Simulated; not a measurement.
```cif
data_nb
_symmetry_space_group_name_H-M 'P 1'
_symmetry_Int_Tables_number 1
_cell_length_a 13.4200
_cell_length_b 16.1620
_cell_length_c 4.3022
_cell_angle_alpha 90.000
_cell_angle_beta 90.000
_cell_angle_gamma 90.000
_cell_volume 933.12
loop_
_atom_site_label
_atom_site_type_symbol
_atom_site_fract_x
_atom_site_fract_y
_atom_site_fract_z
_atom_site_occupancy
Nb1 Nb 0.24273 0.50000 0.00000 1
Nb2 Nb 0.36793 0.64574 0.00000 1
Nb3 Nb 0.50000 0.50000 0.00000 1
Nb4 Nb 0.50000 0.76650 0.00000 1
Nb5 Nb 0.63207 0.64574 0.00000 1
Nb6 Nb 0.75727 0.50000 0.00000 1
Nb7 Nb 0.24639 0.38369 0.50000 1
Nb8 Nb 0.24639 0.61631 0.50000 1
Nb9 Nb 0.38285 0.50000 0.50000 1
Nb10 Nb 0.50000 0.34603 0.50000 1
Nb11 Nb 0.50000 0.65397 0.50000 1
Nb12 Nb 0.61715 0.50000 0.50000 1
Nb13 Nb 0.75361 0.38369 0.50000 1
Nb14 Nb 0.75361 0.61631 0.50000 1
Nb15 Nb 0.36793 0.35426 0.00000 1
Nb16 Nb 0.50000 0.23350 0.00000 1
Nb17 Nb 0.63207 0.35426 0.00000 1
_calc_subject 'Nb wire along [110], 17 atoms a period: bands along the axis'
_calc_method 'DFT PBE, plane waves, PAW; relaxation of a wire's period; PAW set soft_1 (and 1 further level or step)'
_calc_program 'unnamed code'
_calc_settings_of_one_run 'cutoff 420 eV, 1×1×18 k-mesh, Fermi-Dirac occupations, smearing width 0.05 eV, PAW set soft 1'
_calc_cost '2 runs, 9.3 min in all on 4 threads of Arm Neoverse V1, shared host (the runs of this entry)'
_calc_notes 'Values taken over the cell’s volume include its vacuum.'
_calc_cell_length_pbe '4.302 Å'
_calc_ballistic_conductance_by_band_crossings_a_lower_bound_pbe '8 G₀'
```

[Logs are printed without paths, hosts, clocks, repeated set-up lines and the standing remarks that a program may print on its own settings, such as how far it seeks lower states.]

[Hosts, paths, dates, database ids (printed as entryN), source tags and the programs' standing remarks are cut or masked in the printed files.]
